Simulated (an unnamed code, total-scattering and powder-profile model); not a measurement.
## Cell from a noisy scan: ZnSnPb2

Simulated profile: kinematic lines, pseudo-Voigt shape with a Gaussian part from the instrument and a Lorentzian part 0.9λ/(D cos θ) + 4ε tan θ from the sample; no absorption or asymmetry.

Set-up: Cu Kα1+Kα2 X-rays, λ = 1.5406 Å (Kα1); 10° to 60° in steps of 0.013°; instrument width H² = U tan²θ + V tan θ + W with U = 0.0185, V = -0.00319, W = 0.00588 deg²; strongest peak 3000 counts, Poisson noise, background 2 % of it at low angle. The phase is pure ZnSnPb2. The structure is made up (other elements in a known structure type) and was relaxed with DFT (PBE) in that symmetry; it need not be stable. Peaks picked from the smoothed scan:

| 2θ (°) | height | FWHM (°) |
| --- | --- | --- |
| 20.695 | 7.7 | 0.136 |
| 27.781 | 19.8 | 0.142 |
| 28.782 | 12.7 | 0.142 |
| 32.470 | 100.0 | 0.154 |
| 34.331 | 2.4 | 0.173 |
| 37.140 | 37.4 | 0.168 |
| 38.704 | 11.1 | 0.174 |
| 42.866 | 2.0 | 0.194 |
| 47.649 | 9.6 | 0.216 |
| 51.469 | 1.2 | 0.122 |
| 53.526 | 10.4 | 0.229 |
| 54.706 | 13.4 | 0.218 |
| 56.236 | 8.9 | 0.149 |

Picked widths are read at half the prominence, so those of peaks with close neighbours or at the end of the range are artefacts. Each line has a Kα2 partner, which isn't picked apart here.

Q: What cell do the peaks give, and how far can it be trusted?

On tetragonal axes (1/d² = (h² + k²)/a² + l²/c²) the peaks free of neighbours at other d are 20.695° = 101, 27.781° = 111, 28.782° = 003, 32.470° = 112, 34.331° = 103, 37.140° = 200, 42.866° = 211, 47.649° = 203, 53.526° = 220, 54.706° = 204, 56.236° = 115. Least squares on the picked positions gives a = 4.8380 Å, c = 9.3008 Å, r.m.s. 0.0101° in 2θ. The other picked peaks are weak, overlap or lie at the end of the range, and are left out of the fit. Where Kα1 and Kα2 aren't resolved the maximum lies above the Kα1 position, which biases the cell low.

The simulation used a = 4.8380 Å, c = 9.3023 Å in P4/nmm, with crystallites of 200 nm; 22 lines above 0.2 % of the strongest lie in the range and 13 maxima were picked. The fitted edges miss the true ones by up to 0.0015 Å.

In the true structure no condition holds for general hkl: the lattice is primitive. Further conditions: hk0: h+k=2n (conditions on zones mark glide planes, those on rows screw axes). Absences alone leave P4/n and P4/nmm; intensities must choose among them.

Cost of the run (unnamed code, cell relaxation, PBE, ZnSnPb2, 8 atoms, k-mesh 6×6×3, cutoff 420 eV): 34 s of wall time on 4 threads of Intel Xeon Platinum 8581C at 2.30GHz (Emerald Rapids), shared host.

[A formula made up here can match a known compound.]
